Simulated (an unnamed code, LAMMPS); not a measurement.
# Forces and charges in glassy 55SiO2-9Al2O3-9FeO-9MgO-14CaO-5Na2O (mol %) (63 atoms), part 2 of 2

What does DFT give for glassy 55SiO2-9Al2O3-9FeO-9MgO-14CaO-5Na2O (mol %) (63 atoms) as built?

unnamed code; Kohn-Sham DFT, PBE, PAW (set soft_2), plane waves.

The cell: 12 Si, 4 Al, 2 Fe, 2 Mg, 3 Ca, 2 Na and 38 O. The quench rate of 300 K/ps is orders of magnitude faster than experiment. The starting topology of bonds comes from the classical model. Without a Hubbard term or exact exchange, open shells on Fe are likely too delocalised.

So far: Starting point; The classical run that made the cell; Plane-wave single point.

## (3) Plane-wave single point (continued)

Neighbours are counted within 2.08 Å (O-Si), 2.33 Å (O-Al), 2.83 Å (O-Ca), 2.52 Å (O-Fe), 2.62 Å (O-Mg), 2.88 Å (O-Na).

Length of the force by element and coordination:

```csv
element,coordination,atoms,mean length of the force (eV/Å),spread,least,most
Al,all,4,2.49,0.805,1.53,3.39
Al,4,3,2.81,0.672,1.87,3.39
Al,5,1,1.53,0,1.53,1.53
Ca,all,3,1.56,0.195,1.29,1.73
Ca,4,1,1.29,0,1.29,1.29
Ca,5,1,1.73,0,1.73,1.73
Ca,7,1,1.68,0,1.68,1.68
Fe,all,2,1.76,0.0075,1.76,1.77
Mg,all,2,1.39,0.389,1.00,1.78
Mg,5,1,1.00,0,1.00,1.00
Mg,6,1,1.78,0,1.78,1.78
Na,all,2,0.775,0.344,0.431,1.12
Na,5,1,0.431,0,0.431,0.431
Na,6,1,1.12,0,1.12,1.12
O,all,38,1.58,0.804,0.306,3.66
O,2,11,1.56,0.699,0.787,3.22
O,3,20,1.52,0.941,0.306,3.66
O,4,6,1.91,0.296,1.47,2.33
O,5,1,1.10,0,1.10,1.10
Si,all,12,2.89,0.972,1.25,4.30
```

Löwdin charges by element and coordination (they lack the spilled electrons, 0.069 e an atom on average):

```
element  coordination  atoms  mean charge (e)  spread   least    most
     Al           all      4             1.24  0.0351    1.18    1.28
     Al             4      3             1.26  0.0172    1.24    1.28
     Al             5      1             1.18       0    1.18    1.18
     Ca           all      3             1.79  0.0244    1.75    1.81
     Ca             4      1             1.81       0    1.81    1.81
     Ca             5      1             1.75       0    1.75    1.75
     Ca             7      1             1.81       0    1.81    1.81
     Fe           all      2             1.21  0.0337    1.18    1.24
     Mg           all      2             1.63  0.0226    1.60    1.65
     Mg             5      1             1.60       0    1.60    1.60
     Mg             6      1             1.65       0    1.65    1.65
     Na           all      2            0.790  0.0052   0.785   0.795
     Na             5      1            0.785       0   0.785   0.785
     Na             6      1            0.795       0   0.795   0.795
      O           all     38           -0.881  0.0905   -1.12  -0.771
      O             2     11           -0.827  0.0593  -0.986  -0.776
      O             3     20           -0.899  0.0918   -1.12  -0.771
      O             4      6           -0.880  0.0395  -0.948  -0.826
      O             5      1            -1.12       0   -1.12   -1.12
     Si           all     12             1.69  0.0394    1.59    1.76
```

Magnetic moments by element and coordination:

| element | coordination | atoms | mean moment (μB) | spread | least | most |
| --- | --- | --- | --- | --- | --- | --- |
| Al | all | 4 | -7.0e-4 | 6.0e-4 | -0.0014 | 0 |
| Al | 4 | 3 | -4.0e-4 | 5.0e-4 | -0.0011 | 0 |
| Al | 5 | 1 | -0.0014 | 0 | -0.0014 | -0.0014 |
| Ca | all | 3 | -0.0017 | 4.0e-4 | -0.0023 | -0.0012 |
| Ca | 4 | 1 | -0.0023 | 0 | -0.0023 | -0.0023 |
| Ca | 5 | 1 | -0.0016 | 0 | -0.0016 | -0.0016 |
| Ca | 7 | 1 | -0.0012 | 0 | -0.0012 | -0.0012 |
| Fe | all | 2 | -3.24 | 0.0201 | -3.26 | -3.22 |
| Mg | all | 2 | -1.0e-4 | 1.0e-4 | -2.0e-4 | -1.0e-4 |
| Mg | 5 | 1 | -2.0e-4 | 0 | -2.0e-4 | -2.0e-4 |
| Mg | 6 | 1 | -1.0e-4 | 0 | -1.0e-4 | -1.0e-4 |
| Na | all | 2 | -1.0e-4 | 1.0e-4 | -2.0e-4 | 0 |
| Na | 5 | 1 | -2.0e-4 | 0 | -2.0e-4 | -2.0e-4 |
| Na | 6 | 1 | 0 | 0 | 0 | 0 |
| O | all | 38 | -0.0135 | 0.0314 | -0.147 | 0.0012 |
| O | 2 | 11 | -0.007 | 0.0186 | -0.0657 | 0.0012 |
| O | 3 | 20 | -0.0103 | 0.0256 | -0.117 | 1.0e-4 |
| O | 4 | 6 | -0.014 | 0.0185 | -0.0407 | 0 |
| O | 5 | 1 | -0.147 | 0 | -0.147 | -0.147 |
| Si | all | 12 | -4.0e-4 | 6.0e-4 | -0.0024 | 0 |

Density of states as counts of states in windows of 1 eV (from the Fermi level), total and the larger projections:

```csv
from (eV),to (eV),total up,total down,Fe d
-14,-12,0.0,0.0,0.0
-12,-11,2.1,2.1,0.0
-11,-10,3.4,3.4,0.0
-10,-9,4.4,4.5,0.0
-9,-8,7.6,7.7,0.1
-8,-7,8.2,8.4,0.3
-7,-6,12.1,12.4,0.3
-6,-5,18.3,19.1,0.8
-5,-4,17.1,18.7,1.6
-4,-3,18.4,19.1,2.7
-3,-2,14.2,17.8,3.4
-2,-1,7.0,9.6,1.5
-1,0,3.1,1.3,1.8
0,1,5.0,0.0,4.4
1,2,3.2,0.6,2.5
2,3,2.1,2.2,0.1
3,4,6.6,6.6,0.1
4,5,8.8,8.7,0.0
```

Between -26 and -14 eV lie 106 more states.

The stored curve holds about 346 of the 388 electrons; the rest, give or take the few that broadening carries across the Fermi level, lie in deeper levels below its range.

Not all projections were asked for or kept, so they needn't add up to the total.

The levels nearest the highest filled one (over half full), pooled over k-points and spins:

```csv
level less the highest filled one (eV),occupation
-0.0018,0.985
-0.0015,0.985
-0.0015,0.985
-7.0e-4,0.984
-4.0e-4,0.984
0,0.984
0.203,0.018
0.204,0.017
0.205,0.016
0.207,0.016
0.209,0.014
0.211,0.013
```

Spin density in the ac plane at fractional y = 0.724, with atoms of Si and Fe and Mg and O within 0.2 Å of it.

Ten even steps from '0' (-6.4 e/Å³) to '9' (0.0 e/Å³), each cell a mean:
```
99999855899999999999999999
99999999999999999999999999
99999999999999999999999999
99999999999999999999999999
99999999999999999999999999
99999999999999999999999999
99999999999999999999999999
99999999999999999999999999
99999999999999999999999999
99999999999999999999999999
99999999999999999999999999
99999999999999999999999999
99999999999999999999999999
99999999999999999999999999
99999999999999999999999999
99999999999999999999999999
99999999999999999999999999
99999999999999999999999999
99999999999999999999999999
99999999999999999999999999
99999999999999999999999999
99999999999999999999999999
99999865899999999999999999
99999700699999999999999999
```
Columns run along a (9.3 Å), rows up along c (9.3 Å). Atoms in or near the plane, at fractional coordinates: Si at (0.23, 0.50), Fe at (0.26, 0.01), Mg at (0.02, 0.79), O at (0.07, 0.42), O at (0.78, 0.42), O at (0.20, 0.67), O at (0.46, 0.87).

Valence density in the ac plane at fractional y = 0.724, with atoms of Si and Fe and Mg and O within 0.2 Å of it. It is the smooth field of the valence electrons, not physical close to the nuclei.

Values in e/Å³, 13 rows by 16 columns, each cell a mean:
```
 0  0  0  2  7  1  1  1  1  0  0  0  0  1  1  0
 1  0  0  0  0  0  2  5  2  0  0  0  0  1  1  0
15  3  0  0  0  0  1  1  1  0  0  0  0  0  0  2
 3  1  2  3  1  0  0  0  0  0  0  0  0  0  0  0
 0  0  2  5  2  0  0  0  0  0  0  0  0  0  0  0
 0  0  0  1  0  0  0  0  0  0  0  0  0  0  0  0
 1  2  1  0  0  0  0  0  0  0  0  1  2  1  0  0
 3  6  2  0  0  1  0  0  0  0  0  1  6  3  1  0
 1  1  0  0  0  0  0  0  2  2  1  0  1  1  0  0
 0  0  0  0  0  0  0  0  1  1  0  0  0  0  1  1
 1  0  0  0  0  0  0  0  0  0  0  0  0  0  2  3
 0  0  0  1  1  0  0  0  0  0  0  0  0  0  1  1
 0  0  0  7 20  4  0  0  0  0  0  0  0  0  0  0
```
Columns run along a (9.3 Å), rows up along c (9.3 Å). Atoms in or near the plane, at fractional coordinates: Si at (0.23, 0.50), Fe at (0.26, 0.01), Mg at (0.02, 0.79), O at (0.07, 0.42), O at (0.78, 0.42), O at (0.20, 0.67), O at (0.46, 0.87).

Mean Löwdin charges: Al +1.24, Ca +1.79, Fe +1.21, Mg +1.63, Na +0.79, O -0.88 e (they miss 1.1 % of the electrons, so they add up to more than the cell's charge). The cell holds a total moment of -8.00 μB; no search proves this magnetic order the lowest.

## (4) Distances and neighbours

These statistics describe the geometry on which the runs were made.

Density 2.89 g/cm³, 12.60 Å³ an atom.

Pair distribution functions g(r), in bins of 0.2 Å:

```
r (Å)  total   O-O  O-Si  O-Al  O-Ca  O-Fe  O-Mg
 1.50   0.58  0.00  2.55  0.00  0.00  0.00  0.00
 1.70   2.82  0.00  9.97  6.85  0.00  0.00  0.00
 1.90   0.44  0.00  0.00  4.12  0.00  1.06  2.19
 2.10   0.29  0.00  0.00  0.00  0.00  3.82  3.82
 2.30   0.39  0.00  0.00  0.00  2.50  2.48  3.99
 2.50   1.15  1.75  0.00  0.00  4.98  0.00  0.00
 2.70   1.34  3.39  0.00  0.00  0.00  0.54  0.00
 2.90   0.96  1.46  0.16  0.50  0.32  0.00  0.51
 3.10   0.97  1.01  0.50  0.42  0.56  0.87  0.00
 3.30   1.10  1.04  0.70  0.56  1.54  0.75  0.74
 3.50   0.91  0.60  1.42  0.34  0.66  1.03  0.33
 3.70   1.03  0.74  1.45  1.52  0.21  0.91  1.83
 3.90   0.97  0.54  1.39  1.76  1.30  1.62  0.83
 4.10   1.01  0.59  1.43  2.12  0.97  1.00  1.96
 4.30   1.10  1.04  1.47  1.59  0.60  1.14  0.45
 4.50   1.02  0.88  1.10  0.73  1.38  1.22  1.65
```

Bonds by pair of elements; cutoffs follow the first minimum of g(r), held within bounds set by covalent radii, and pairs that aren't listed don't count as bonded:

| pair A-B | cutoff (Å) | bonds | mean length (Å) | spread (Å) | shortest (Å) | B about A | A about B |
| --- | --- | --- | --- | --- | --- | --- | --- |
| O-Si | 2.08 | 48 | 1.63 | 0.04 | 1.53 | 1.26 | 4 |
| O-Al | 2.33 | 17 | 1.80 | 0.078 | 1.71 | 0.447 | 4.25 |
| O-Ca | 2.83 | 16 | 2.43 | 0.079 | 2.32 | 0.421 | 5.33 |
| O-Fe | 2.52 | 8 | 2.13 | 0.098 | 1.98 | 0.211 | 4 |
| O-Mg | 2.62 | 11 | 2.15 | 0.139 | 1.95 | 0.289 | 5.5 |
| O-Na | 2.88 | 11 | 2.54 | 0.081 | 2.43 | 0.289 | 5.5 |

How many atoms have how many bonded neighbours:

| element | mean | 2 | 3 | 4 | 5 | 6 | 7 |
| --- | --- | --- | --- | --- | --- | --- | --- |
| Al | 4.25 | 0 | 0 | 3 | 1 | 0 | 0 |
| Ca | 5.33 | 0 | 0 | 1 | 1 | 0 | 1 |
| Fe | 4 | 0 | 0 | 2 | 0 | 0 | 0 |
| Mg | 5.5 | 0 | 0 | 0 | 1 | 1 | 0 |
| Na | 5.5 | 0 | 0 | 0 | 1 | 1 | 0 |
| O | 2.92 | 11 | 20 | 6 | 1 | 0 | 0 |
| Si | 4 | 0 | 0 | 12 | 0 | 0 | 0 |

Bond angles, per cent of each kind in bins of 5°:

```csv
angle (°),O-Si-O,O-Ca-O,O-Al-O,O-Mg-O,O-Na-O
55–60,0.0,0.0,0.0,0.0,4.0
60–65,0.0,0.0,0.0,0.0,4.0
65–70,0.0,10.8,0.0,4.0,8.0
70–75,0.0,8.1,0.0,4.0,8.0
75–80,0.0,5.4,0.0,8.0,4.0
80–85,0.0,16.2,0.0,12.0,8.0
85–90,0.0,2.7,14.3,4.0,4.0
90–95,0.0,2.7,17.9,8.0,4.0
95–100,1.4,8.1,3.6,24.0,12.0
100–105,22.2,5.4,10.7,12.0,4.0
105–110,34.7,2.7,17.9,4.0,12.0
110–115,27.8,2.7,3.6,0.0,0.0
115–120,9.7,5.4,10.7,0.0,4.0
120–125,4.2,0.0,7.1,0.0,0.0
125–130,0.0,5.4,7.1,0.0,4.0
130–135,0.0,8.1,0.0,0.0,0.0
135–140,0.0,0.0,0.0,0.0,0.0
140–145,0.0,0.0,3.6,0.0,0.0
145–150,0.0,0.0,0.0,0.0,8.0
150–155,0.0,8.1,0.0,8.0,0.0
155–160,0.0,2.7,0.0,4.0,4.0
160–165,0.0,0.0,0.0,0.0,8.0
165–170,0.0,2.7,0.0,0.0,0.0
170–175,0.0,0.0,0.0,4.0,0.0
175–180,0.0,2.7,3.6,4.0,0.0
```

Bond angles (no mean is given where the spread exceeds 20°):

| angle | count | mean (°) | spread (°) |
| --- | --- | --- | --- |
| O-Si-O | 72 | 109 | 5.4 |
| O-Ca-O | 37 | - | - |
| O-Al-O | 28 | 108 | 19.3 |
| O-Mg-O | 25 | - | - |
| O-Na-O | 25 | - | - |

Oxygen atoms by the number of network formers (Si, P, Ge, B, Al, As, Ga) bound to them:

```
network formers bound to O  O atoms  per cent
                         0        1       2.6
                         1       10      26.3
                         2       26      68.4
                         3        1       2.6
```

Network units: each former by its oxygen neighbours and how many of them bridge to another former:

| former | O neighbours | bridging O | atoms |
| --- | --- | --- | --- |
| Si | 4 | 3 | 8 |
| Si | 4 | 4 | 4 |
| Al | 4 | 3 | 1 |
| Al | 4 | 4 | 2 |
| Al | 5 | 4 | 1 |

Bond length by coordination (bonds to H left out):

```
element  coordination  atoms  mean bond length (Å)
     Al             4      3                  1.77
     Al             5      1                  1.85
     Ca             4      1                  2.41
     Ca             5      1                  2.42
     Ca             7      1                  2.45
     Mg             5      1                  2.13
     Mg             6      1                  2.17
     Na             5      1                  2.60
     Na             6      1                  2.49
      O             2     11                  1.67
      O             3     20                  1.99
      O             4      6                  2.02
      O             5      1                  2.34
```

Rings of the network by King's shortest-path rule, up to 12 atoms, one path for each pair of neighbours; H, halogens, alkali and alkaline-earth atoms are left out, and the last column divides by all other atoms, bonded or not:

```csv
ring size (atoms),rings,per network atom
4,1,0.018
6,3,0.054
8,3,0.054
10,14,0.25
12,8,0.143
```

By these cutoffs 75 % of Al atoms have 4, all Fe atoms have 4 and 50 % of Mg atoms have 5 and as many 6 bonded neighbours. The O-Si-O angle averages 109° with a spread of 5°. Counting bonds to Si and Al alone, not to Fe, 68 % of the oxygens join two of these atoms and 26 % one; 3 % join three; 3 % join none. The commonest Si unit has 4 oxygens, 3 of them shared with other formers (8 of 12 atoms). Rings of 10 atoms are the most common (48 % of those counted); sizes run from 4 to 12, where the search stops.

The surroundings of O58, which has 4 bonded neighbours where the commonest count for O is 3, nearest first, numbered as they follow in the input and with coordinates relative to it.

```
atom      x      y      z  distance (Å)  bonds  Löwdin charge (e)  moment (μB)     Fx     Fy  Fz (eV/Å)
 O58   0.00   0.00   0.00          0.00      4              -0.90         0.00   0.64  -1.03      -1.28
 Si8  -1.42   0.02   0.90          1.68      4               1.59         0.00   0.52   3.71       2.10
Al15   1.22   0.41  -1.28          1.81      4               1.24         0.00   1.25   1.00       2.75
Mg20   1.29  -1.77   0.26          2.21      6               1.65         0.00  -0.26  -1.20       1.29
Ca21  -1.48  -1.06  -1.82          2.58      7               1.81         0.00  -1.33  -0.98       0.29
 O52  -2.17   1.37   0.32          2.58      2              -0.86         0.00   0.04  -0.53      -0.68
 O57   2.29   0.11   1.30          2.63      3              -0.96         0.00  -0.97  -0.18       0.21
 O33  -2.38  -1.20   0.43          2.69      4              -0.84         0.00   0.81  -1.87      -0.81
 O42   0.22   0.41  -2.66          2.70      4              -0.95        -0.04  -1.63   0.81      -1.45
 O47  -1.11  -0.10   2.47          2.72      3              -0.96         0.00   0.22  -0.06      -0.68
 O38   1.97  -1.17  -1.75          2.88      4              -0.88         0.00  -1.30  -0.06      -0.68
 O39  -0.25  -2.78  -0.80          2.90      3              -1.02         0.00  -0.15   0.75      -0.42
Ca23   0.83   1.11   2.86          3.18      5               1.75         0.00  -1.26   0.20      -1.16
 O62   0.82  -2.36   2.12          3.28      3              -0.98         0.00   0.28  -0.32       1.19
 O32  -0.33   2.88   1.69          3.36      3              -1.12         0.00  -0.11  -0.01       0.44
 O45   2.30   1.68  -1.78          3.36      3              -0.86        -0.01   0.11   0.12      -0.26
```

The column of bonds counts only the pairs O-Si within 2.08 Å, O-Al within 2.33 Å, O-Ca within 2.83 Å, O-Fe within 2.52 Å, O-Mg within 2.62 Å, O-Na within 2.88 Å; other neighbours, such as metal atoms beside each other in a compound, aren't counted, and periodic images can show an atom twice.

## (5) Results

```json
{
  "free energy per atom": "-835.4900 eV/atom",
  "pressure": "2.361 GPa",
  "r.m.s. force component": "1.213 eV/Å",
  "gap (highest filled to lowest empty level)": "0.2033 eV",
  "wall time of the 1 DFT run": "2.4 min"
}
```

What this shows: The highest filled and lowest empty levels differ by 0.203 eV (on the run's k-points); a semilocal functional tends to put such gaps too low. In a disordered cell it changes from sample to sample, and tail or defect levels can set it. The cell holds a total moment of -8.00 μB; no search proves this magnetic order the lowest. With the cutoffs above, 75 % of Al atoms have 4, all Fe atoms have 4 and 50 % of Mg atoms have 5 and as many 6 bonded neighbours.

What to keep in mind: In the spin-polarised runs the search for a state of lower energy was switched off. The force components of 1.2 eV/Å r.m.s. come partly from thermal motion and partly from the difference between the classical potential and DFT. The run was spin polarised, started with 2 parallel moments, ending at -8.0 μB in the cell; that starting order needn't be the real material's, and it bears on forces, charges and levels. The stress is far from hydrostatic: its diagonal is 5.4, 1.3, 0.3 GPa, compression counted positive. With open d shells in the cell, the gap can be one between d levels of these ions, not the gap of the host. The pressure of 2.4 GPa is that of one thermal frame, in which the classical model's bond lengths enter as well as the volume, without the kinetic term.

Measured cost of this study's runs, whether or not they are used above (Na2Ca3Mg2Al4Fe2Si12O38, 63 atoms), on shared hosts:

| program | run | level | k-mesh | cutoff | hardware | wall time |
| --- | --- | --- | --- | --- | --- | --- |
| unnamed code | SCF and DOS | PBE, spin-polarised | 2×2×2 | 420 eV | 8 threads of Arm Neoverse V2 | 2.4 min |

[Logs are printed without paths, hosts, clocks, repeated set-up lines and the standing remarks that a program may print on its own settings, such as how far it seeks lower states.]

[Hosts, paths, dates, database ids (printed as entryN), source tags and the programs' standing remarks are cut or masked in the printed files.]
